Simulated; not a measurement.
# Stack of 1T-ZnBr2 under alpha-Al2Se3 ferroelectric layer, shifted by a third of the diagonal in a perpendicular field

What dipole does a perpendicular field induce in the stack of 1T-ZnBr2 under alpha-Al2Se3 ferroelectric layer, shifted by a third of the diagonal, and does the gap follow? A positive field points along +c.

Calculated with an electronic-structure code; plane-wave DFT, PBE-D3(BJ), built-in PAW.

### 1. The structure

The cell holds 8 atoms: 2 Br, 1 Zn, 3 Se and 2 Al. Its edges and angles: a = 3.552 Å, b = 3.552 Å, c = 56.189 Å, α = 90.0°, β = 90.0°, γ = 120.0°. Regions: layer 1: 1T-ZnBr2, 3 atoms (2 Br and 1 Zn); layer 2: alpha-Al2Se3 ferroelectric layer, 5 atoms (3 Se and 2 Al). Vacuum lies along c.

### 2. Relaxing the slab

The starting cell is a guess, so the in-plane lattice and the atoms are relaxed first, with the slab cut off from its images along the normal.

File input.yaml:

```yaml
crystal:
  lattice:
    - [3.552297, 0.0, 0.0]
    - [-1.7761485, 3.0763794438, 0.0]
    - [0.0, 0.0, 56.1887512297]
  atoms:
    - { symbol: Br, position: [0.6666666667, 0.3333333333, 0.387978012] }
    - { symbol: Zn, position: [0.0, 0.0, 0.4131310249] }
    - { symbol: Br, position: [0.3333333333, 0.6666666667, 0.4382840378] }
    - { symbol: Se, position: [0.3333333333, 0.6666666667, 0.4943450809] }
    - { symbol: Al, position: [0.6666666667, 0.3333333333, 0.5169472361] }
    - { symbol: Se, position: [0.6666666667, 0.3333333333, 0.5598383833] }
    - { symbol: Al, position: [0.0, 0.0, 0.5897755424] }
    - { symbol: Se, position: [0.3333333333, 0.6666666667, 0.612021988] }
  periodic: [true, true, false]
kpoints:
  mp_grid: { grid: [12, 12, 1] }
hamiltonian:
  xc: pbe
  dispersion: d3bj
scf:
  occupations: { method: fermi_dirac, width: 0.05 }
  convergence: { dr2_threshold: 1.0e-09 }
relax:
  f_tol: 0.004
  max_steps: 90
  cell: {}
output:
  write_potential: true
  write_density: true
  volumetric_format: npy
```

Run with:

```
> dft run input.yaml --threads 4 --pin off --max-ram 6144MiB --backend cpu --events-out ev --progress --plain --runs-dir out
```

Numbers of over 12 decimals in the logs are rounded to 6 here.

What it wrote:

```text
Warning: relax.cell: scf.convergence.dr2_threshold = 1e-9 eV is looser than the 1.56785372372e-10 eV advised for a relaxation that steers and ends on the stress (1e-10 eV for each atom of the cell: 8, times the square of relax.cell.stress_2d_tol = 0.05 N/m over 22.6 Å (the atoms' height at the walk's start and 5 Å past either face), 2.213e-2 GPa, over a crystal's default 0.05). What an SCF threshold leaves in a stress goes as its square root, and in the free energy as the threshold itself, and one threshold admits the most on a small cell: [figures from the program's tests cut] Set scf.convergence.dr2_threshold to 1.56785372372e-10 eV or tighter. [rest of the remark cut]
Engine: dft, x86_64-unknown-linux-gnu
Pseudopotentials: kind: paw
Pseudopotential: Br, paw, valence charge 7, recommended cutoff 420 eV (normal), Br.paw
Pseudopotential: Zn, paw, valence charge 12, recommended cutoff 420 eV (normal), Zn.paw
Pseudopotential: Se, paw, valence charge 16, recommended cutoff 420 eV (normal), Se.paw
Pseudopotential: Al, paw, valence charge 3, recommended cutoff 420 eV (normal), Al.paw
Functional definition: PBE
  parameter kappa = 0.804
  parameter beta = 0.066725
  exchange = pbe_x(kappa = kappa, mu = beta*pi^2/3)
  correlation = pbe_c(beta = beta)
Crystal: 8 atoms, lattice volume = 614.043 Å³
Basis set: ecut = 420 eV, 11845 PW (Γ), exchange–correlation on 48×48×768 points (8 copies of the dense FFT grid, shifted against one another)
Bands: 48, of which v1, the nominal top of the filled ones, is band 40 counted from 1 (39 counted from 0)
Symmetry: 6 space group operations
Space group: P3m1 (ITA 156), of the structure as read, at distance tolerance 8.5e-5 Å
k-points: 19 of 144 (time reversal used)
Non-local potential: Br, projectors of the file, l = 0: 2, l = 1: 2, l = 2: 2
Non-local potential: Zn, projectors of the file, l = 0: 2, l = 1: 2, l = 2: 3, l = 3: 1
Non-local potential: Se, projectors of the file, l = 0: 2, l = 1: 2, l = 2: 3, l = 3: 1
Non-local potential: Al, projectors of the file, l = 0: 2, l = 1: 2, l = 2: 1
PAW form: soft (Blöchl's): semilocal exchange-correlation on the pseudo side does not see the compensation charge
PAW one-centre angular grid: Br, 110 points (default); XC on 64 Gauss nodes
PAW one-centre angular grid: Zn, 590 points (default); XC on 64 Gauss nodes
PAW one-centre angular grid: Se, 590 points (default); XC on 64 Gauss nodes
PAW one-centre angular grid: Al, 110 points (default); XC on 64 Gauss nodes
Initial density: superposition of atomic densities (neutral atoms: chi_scale 0, normalization atom), corrected by the library's trained network
Initial wavefunctions: pseudopotential atomic-orbital guess
Functional: x = pbe(κ = 0.804, μ = 0.219515), c = pbe(β = 0.066725)
SCF iter   1: F=—  HF=-26375.525044 eV  |F-HF|=—  |Δ(HF+E_count)|=         —  Δρ=1.76e-3  dr2=9.32e-1  ethr=1.77e-3  ⟨swp⟩=19.4  Hψ=6554  notcnv=0  defer=8
preconditioner: auto → Resta (q_TF=auto, 1.943 Å⁻¹)  ε∞=2.0  [insulator: Δε(μ)=1.357 eV  Ē_g=10.356 eV  σ=0.050 eV  W_gap=1.00  n_scr=34 (ndim 8)  ℏωp=10.6 eV  f_vac=0.710  D(μ)=0.00/eV (n_scr^D=0)  ε∞_Penn≈2.0  vacuum switching on, ρ_ref=7.8e-3 e/Å³]
SCF iter   2: F=—  HF=-26375.853373 eV  |F-HF|=—  |Δ(HF+E_count)|=   3.28e-1  Δρ=7.33e-3  dr2=2.04e1  ethr=1.17e-3  ⟨swp⟩=5.3  Hψ=1516  notcnv=0  defer=46  recentre
preconditioner: auto → LDOS  [insulator: Δε(μ)=0.114 eV  Ē_g=10.497 eV  σ=0.050 eV  W_gap=0.51  n_scr=34 (ndim 8)  ℏωp=10.6 eV  f_vac=0.710  D(μ)=2.08/eV (n_scr^D=14)  ε∞_Penn≈2.0  β→1.0]
SCF iter   3: F=—  HF=-26375.473670 eV  |F-HF|=—  |Δ(HF+E_count)|=   3.80e-1  Δρ=9.12e-4  dr2=4.11e-1  ethr=1.17e-3  ⟨swp⟩=4.1  Hψ=1441  notcnv=0  defer=29
SCF iter   4: F=—  HF=-26375.447756 eV  |F-HF|=—  |Δ(HF+E_count)|=   2.59e-2  Δρ=9.80e-4  dr2=2.57e-1  ethr=5.13e-4  ⟨swp⟩=2.7  Hψ=1351  notcnv=0  defer=48
SCF iter   5: F=—  HF=-26375.432279 eV  |F-HF|=—  |Δ(HF+E_count)|=   1.55e-2  Δρ=4.67e-4  dr2=9.67e-2  ethr=3.22e-4  ⟨swp⟩=2.6  Hψ=1254  notcnv=0  defer=46
SCF iter   6: F=—  HF=-26375.423074 eV  |F-HF|=—  |Δ(HF+E_count)|=   9.20e-3  Δρ=3.64e-4  dr2=4.55e-2  ethr=1.21e-4  ⟨swp⟩=2.5  Hψ=1144  notcnv=0  defer=46
SCF iter   7: F=—  HF=-26375.418096 eV  |F-HF|=—  |Δ(HF+E_count)|=   4.98e-3  Δρ=2.25e-4  dr2=8.88e-3  ethr=5.69e-5  ⟨swp⟩=3.2  Hψ=1226  notcnv=0  defer=44
SCF iter   8: F=—  HF=-26375.416795 eV  |F-HF|=—  |Δ(HF+E_count)|=   1.30e-3  Δρ=1.64e-4  dr2=4.29e-4  ethr=1.11e-5  ⟨swp⟩=3.1  Hψ=1512  notcnv=0  defer=39
SCF iter   9: F=—  HF=-26375.416846 eV  |F-HF|=—  |Δ(HF+E_count)|=   5.17e-5  Δρ=7.21e-5  dr2=9.70e-4  ethr=5.36e-7  ⟨swp⟩=2.9  Hψ=1607  notcnv=0  defer=39
SCF iter  10: F=—  HF=-26375.416719 eV  |F-HF|=—  |Δ(HF+E_count)|=   1.28e-4  Δρ=2.78e-5  dr2=2.62e-5  ethr=5.36e-7  ⟨swp⟩=2.6  Hψ=1204  notcnv=0  defer=36
SCF iter  11: F=—  HF=-26375.416659 eV  |F-HF|=—  |Δ(HF+E_count)|=   5.97e-5  Δρ=1.05e-5  dr2=2.37e-6  ethr=3.27e-8  ⟨swp⟩=2.8  Hψ=1514  notcnv=0  defer=36
SCF iter  12: F=—  HF=-26375.416632 eV  |F-HF|=—  |Δ(HF+E_count)|=   2.68e-5  Δρ=4.53e-6  dr2=4.18e-7  ethr=2.97e-9  ⟨swp⟩=3.0  Hψ=1684  notcnv=0  defer=36
SCF iter  13: F=—  HF=-26375.416632 eV  |F-HF|=—  |Δ(HF+E_count)|=   1.62e-8  Δρ=1.89e-6  dr2=4.71e-8  ethr=5.23e-10  ⟨swp⟩=2.7  Hψ=1421  notcnv=0  defer=36
SCF iter  14: F=—  HF=-26375.416632 eV  |F-HF|=—  |Δ(HF+E_count)|=   1.40e-8  Δρ=8.26e-7  dr2=5.44e-9  ethr=5.89e-11  ⟨swp⟩=2.8  Hψ=1408  notcnv=0  defer=36
SCF iter  15: F=—  HF=-26375.416632 eV  |F-HF|=—  |Δ(HF+E_count)|=   5.23e-9  Δρ=3.57e-7  dr2=1.04e-9  ethr=6.80e-12  ⟨swp⟩=3.4  Hψ=1825  notcnv=0  defer=36
SCF iter  16: F=-26375.416632 eV  HF=-26375.416632 eV  |F-HF|=1.35e-9  |Δ(HF+E_count)|=   2.00e-9  Δρ=1.46e-7  dr2=1.49e-10  ethr=1.25e-12  ⟨swp⟩=10.6  Hψ=6565  notcnv=0
SCF 1 converged in 16 iterations: F = -26375.416632 eV  dr2 = 1.49e-10
  greatest PAW one-centre occupation: 1.000 electrons in one spin orbital (limit 2), on the Se atom at site 3 (counted from 0), in its partial waves of l = 2
relax step   1: F+E_penalty+E_count = -26375.41663230 eV  Δ(F+E_penalty+E_count) = +0.000e0 eV  max|allowed force component| = 1.350e0 eV/Å  Δτ_max = 0.0000 Å  P = +14.417 N/m  Ω = 614.043 Å³  fix = [c, alpha, beta]  reactions: c +0.000 N/m  (16 SCF iters, accepted)
Crystal: 8 atoms, lattice volume = 642.304 Å³
Basis set: ecut = 420 eV, 12403 PW (Γ), exchange–correlation on 48×48×768 points (8 copies of the dense FFT grid, shifted against one another)
Initial density: handed on by an earlier stage of this run
Initial wavefunctions: those handed on with the density
[...]
relax step   6: F+E_penalty+E_count = -26376.24133510 eV  Δ(F+E_penalty+E_count) = -1.719e-3 eV  max|allowed force component| = 5.858e-2 eV/Å  Δτ_max = 0.0411 Å  P = -0.023 N/m  Ω = 681.064 Å³  energy of the carried Pulay correction = -4.332e-3 eV  fix = [c, alpha, beta]  reactions: c -0.000 N/m  (9 SCF iters, accepted)
[...]
relax step   7: F+E_penalty+E_count = -26376.24165033 eV  Δ(F+E_penalty+E_count) = -3.152e-4 eV  max|allowed force component| = 3.578e-3 eV/Å  Δτ_max = 0.0119 Å  P = -0.004 N/m  Ω = 680.480 Å³  energy of the carried Pulay correction = -4.296e-3 eV  fix = [c, alpha, beta]  reactions: c -0.000 N/m  (8 SCF iters, accepted)
[...]
relax step   8: F+E_penalty+E_count = -26376.24168755 eV  Δ(F+E_penalty+E_count) = -3.722e-5 eV  max|allowed force component| = 1.337e-3 eV/Å  Δτ_max = 0.0082 Å  P = +0.007 N/m  Ω = 680.386 Å³  energy of the carried Pulay correction = -4.290e-3 eV  fix = [c, alpha, beta]  reactions: c +0.000 N/m  (8 SCF iters, accepted)
Basis set: ecut = 420 eV, 13363 PW (Γ), exchange–correlation on 50×50×768 points (8 copies of the dense FFT grid, shifted against one another)
Initial wavefunctions: pseudopotential atomic-orbital guess (no wavefunctions were taken with the density)
iter 1 solved again at ethr=1.68e-6 eV; its pass at ethr=3.10e-3 eV (dr2=1.35e-3 eV) is discarded
SCF iter   1: F=—  HF=-26376.214139 eV  |F-HF|=—  |Δ(HF+E_count)|=         —  Δρ=4.63e-4  dr2=4.06e-5  ethr=1.68e-6  ⟨swp⟩=4.9  Hψ=9108  notcnv=0
preconditioner: auto → Resta (q_TF=auto, 1.910 Å⁻¹)  ε∞=2.0  [insulator: Δε(μ)=1.092 eV  Ē_g=10.219 eV  σ=0.050 eV  W_gap=1.00  n_scr=34 (ndim 8)  ℏωp=10.1 eV  f_vac=0.705  D(μ)=0.00/eV (n_scr^D=0)  ε∞_Penn≈2.0  vacuum switching on, ρ_ref=7.6e-3 e/Å³]
SCF iter   2: F=—  HF=-26376.236095 eV  |F-HF|=—  |Δ(HF+E_count)|=   2.20e-2  Δρ=2.37e-4  dr2=2.58e-5  ethr=5.07e-8  ⟨swp⟩=3.6  Hψ=2146  notcnv=0
SCF iter   3: F=—  HF=-26376.244238 eV  |F-HF|=—  |Δ(HF+E_count)|=   8.14e-3  Δρ=9.51e-5  dr2=3.13e-5  ethr=3.22e-8  ⟨swp⟩=2.8  Hψ=1431  notcnv=0
SCF iter   4: F=—  HF=-26376.246230 eV  |F-HF|=—  |Δ(HF+E_count)|=   1.99e-3  Δρ=2.43e-5  dr2=7.29e-6  ethr=3.22e-8  ⟨swp⟩=2.6  Hψ=1216  notcnv=0  defer=1
SCF iter   5: F=—  HF=-26376.246500 eV  |F-HF|=—  |Δ(HF+E_count)|=   2.70e-4  Δρ=8.54e-6  dr2=1.15e-7  ethr=9.11e-9  ⟨swp⟩=2.6  Hψ=1535  notcnv=0  defer=1
SCF iter   6: F=—  HF=-26376.246533 eV  |F-HF|=—  |Δ(HF+E_count)|=   3.26e-5  Δρ=2.71e-6  dr2=2.38e-8  ethr=1.44e-10  ⟨swp⟩=3.1  Hψ=1870  notcnv=0  defer=1
SCF iter   7: F=—  HF=-26376.246538 eV  |F-HF|=—  |Δ(HF+E_count)|=   5.23e-6  Δρ=8.75e-7  dr2=3.39e-9  ethr=2.98e-11  ⟨swp⟩=2.5  Hψ=1451  notcnv=0  defer=1
SCF iter   8: F=-26376.246539 eV  HF=-26376.246539 eV  |F-HF|=8.23e-8  |Δ(HF+E_count)|=   1.15e-6  Δρ=1.88e-7  dr2=5.41e-10  ethr=1.25e-12  ⟨swp⟩=20.4  Hψ=7774  notcnv=0
SCF 9 converged in 8 iterations: F = -26376.246539 eV  dr2 = 5.41e-10
relax step   9: F+E_penalty+E_count = -26376.24653903 eV  Δ(F+E_penalty+E_count) = -4.851e-3 eV  max|allowed force component| = 2.677e-3 eV/Å  Δτ_max = 0.0000 Å  P = +0.031 N/m  Ω = 680.386 Å³  fix = [c, alpha, beta]  reactions: c +0.000 N/m  stress off target by 3.08e-2 N/m on what of the cell is left free  SCF on the basis re-selected at this cell (its energy is not comparable with the rows above)  (8 SCF iters)
basis re-selected at this cell: Δ(F+E_penalty+E_count) = -4.851e-3 eV, ΔP = +0.024 N/m vs the last step (what re-selecting the basis moved, of the pressure what is left beyond the Pulay correction that the steps carried, after the strain that the cell walked since its last selection, with what the two solves' SCF thresholds leave and, on support functions, any second-order correction that the steps lacked; it is no measure of the basis error at this ecutwfc). The dense FFT grid was sized anew with the basis: this SCF ran on 25×25×384 points, the steps before it on 24×24×384, so part of this shift can come from that change (see relax.cell in the input reference). [rest of the remark cut]
WARN: The output density's exchange-correlation potential varies sharply where the density is thin. Do not read a vacuum level from v_tot or v_xc, or from such a field of the output density. On a cell that repeats whose density bears no net charge and no dipole along the vacuum's axis use v_es (v_loc + v_h of the components); under efield.dipole_correction with no amplitude use v_es + v_field, which holds any externa [...]
SCF converged after 8 iterations
Free energy (F): -26376.246539 eV
Harris-Foulkes:  -26376.246539 eV  (|F-HF|=8.23e-8)
Internal energy: -26376.246537 eV  (E = F + TS)
E sigma→0 (E₀):  -26376.246538 eV
Entropy (-TS):   -0.000002 eV (-0.000 meV/atom)
Fermi energy:    -4.942640 eV
--- Per-component energies (eV) ---
  E_band       = -2170.557652
  E_kinetic    = 801.927186
  E_local      = -432008.666092  (includes V_loc(G=0)·N_el)
  E_nonlocal   = -1009.522639
  E_hartree    = 215216.645292
  E_xc         = -1058.047705
  E_vxc        = -611.436946  (∫ρ·V_xc dr)
  E_paw        = -12993.096757  (= ΣΔE_a)
  E_vpaw       = 223.859313  (= ΣTr[D̂ρ^β])
  E_aug_tail   = -0.002147  (compensation charges beyond the density's cutoff)
  E_ewald      = 204676.614568
  E_disp       = -2.098242  (pairwise vdW)
  E_smearing   = -0.000002  (= −TS)
  E_closure    = -0.000000  (closes the sum)
  Σ components = -26376.246539   (vs F -26376.246539, Δ=0.00e0)
--- Forces (eV/Å), atoms counted from 1 ---
  atom   1  Br    -0.00000000    -0.00000000     0.00131836
  atom   2  Zn     0.00000000     0.00000000     0.00062649
  atom   3  Br     0.00000000     0.00000000    -0.00267513
  atom   4  Se    -0.00000000    -0.00000000     0.00192941
  atom   5  Al     0.00000000     0.00000000    -0.00056603
  atom   6  Se    -0.00000000    -0.00000000    -0.00152171
  atom   7  Al    -0.00000000    -0.00000000     0.00092106
  atom   8  Se     0.00000000     0.00000000    -0.00002123
  max |Σ_I F_I| component: 1.12e-5 eV/Å
--- 2D stress c σ (N/m, compression-positive) ---
        0.030773      -0.000000      -0.000000
       -0.000000       0.030773       0.000000
       -0.000000       0.000000       0.000000
  P = ½ c Tr σ = 0.0308 N/m
--- Band table (eV; the first three rows and the last of 19) ---
  k-point 0: bands = [... 36 lower, -5.9990, -5.9990, -5.5616, -5.5616, -4.2712, -3.5713, -2.3648, -2.3099, ... 4 higher]
  k-point 1: bands = [... 36 lower, -6.3780, -6.1962, -5.9057, -5.5163, -3.9917, -3.1641, -2.0073, -1.9745, ... 4 higher]
  k-point 2: bands = [... 36 lower, -6.7513, -6.5685, -6.3524, -5.5407, -3.5471, -2.7495, -2.0242, -1.5923, ... 4 higher]
  k-point 18: bands = [... 36 lower, -8.3670, -8.0787, -7.5297, -5.9563, -3.6469, -3.3843, -2.3524, -0.8178, ... 4 higher]
  the weakly bound empty levels are not read free of the cell's end (no_gap_told)
--- Relaxed structure (8 steps of the walk, 8 accepted, 1 SCFs on fresh bases) ---
  F+E_penalty+E_count = -26376.24653903 eV   max|allowed force component| = 2.677e-3 eV/Å   (the final SCF, on the basis selected at the relaxed cell)
  cell:  # Å, volume = 680.3864 Å³
    - [3.739279, 0.0, 0]
    - [-1.869639, 3.238310, 0]
    - [0, 0, 56.1887512297]
  atoms:
    - { symbol: Br, position: [0.666667, 0.333333, 0.380456] }
    - { symbol: Zn, position: [-1.2340142589043588e-17, 0, 0.407045] }
    - { symbol: Br, position: [0.333333, 0.666667, 0.433605] }
    - { symbol: Se, position: [0.333333, 0.666667, 0.501739] }
    - { symbol: Al, position: [0.666667, 0.333333, 0.522064] }
    - { symbol: Se, position: [0.666667, 0.333333, 0.563199] }
    - { symbol: Al, position: [2.7730052632868165e-18, 0, 0.591143] }
    - { symbol: Se, position: [0.333333, 0.666667, 0.613070] }
```

The job ended after 5.3 min (4 threads of Intel Xeon at 2.50GHz (Skylake/Cascade Lake), shared host; peak memory 1.4 GiB; 20 min of CPU time).

Relaxation path:

```tsv
step	energy less that of the first step (eV)	largest force component (eV/Å)	volume (Å³)
1	0.0000	1.3501	614.04
2	-0.6255	0.3530	642.30
3	-0.7944	0.2234	664.58
4	-0.7989	0.5064	685.27
5	-0.8230	0.0953	681.03
6	-0.8247	0.0586	681.06
7	-0.8250	0.0036	680.48
8	-0.8251	0.0013	680.39
9*	-0.8299	0.0027	680.39
```

Relaxation steps marked * repeat the geometry before them on a plane-wave basis chosen anew for their cell, so energy and pressure can jump there.

Forces are held to the 6 operations that the run works with; a distortion that breaks them can't arise in this run.

```tsv
cell as run	before	after	change
a (Å)	3.552	3.739	+5.3 %
b (Å)	3.552	3.739	+5.3 %
```

The atoms that moved most (Å, along periodic axes as changes of fractional coordinates times the final cell, across vacuum about the mean position):

```tsv
atom	dx	dy	dz	length
Br1	0.000	0.000	-0.423	0.423
Se4	0.000	0.000	0.415	0.415
Zn2	0.000	0.000	-0.342	0.342
Al5	0.000	0.000	0.287	0.287
Br3	0.000	0.000	-0.263	0.263
Se6	0.000	0.000	0.189	0.189
Al7	0.000	0.000	0.077	0.077
Se8	0.000	0.000	0.059	0.059
```

The lattice constant a goes from 3.552 to 3.739 Å.

(Continued in part 2 of 2.)

[Logs are printed without paths, hosts, clocks, repeated set-up lines and the standing remarks that a program may print on its own settings, such as how far it seeks lower states.]

[Hosts, paths, dates, database ids (printed as entryN), source tags and the programs' standing remarks are cut or masked in the printed files.]

[Maps of the electrostatic potential energy from the program leave out the sawtooth potential of an applied field or a dipole correction, so their vacuum need not be flat; planar profiles and work functions include it.]
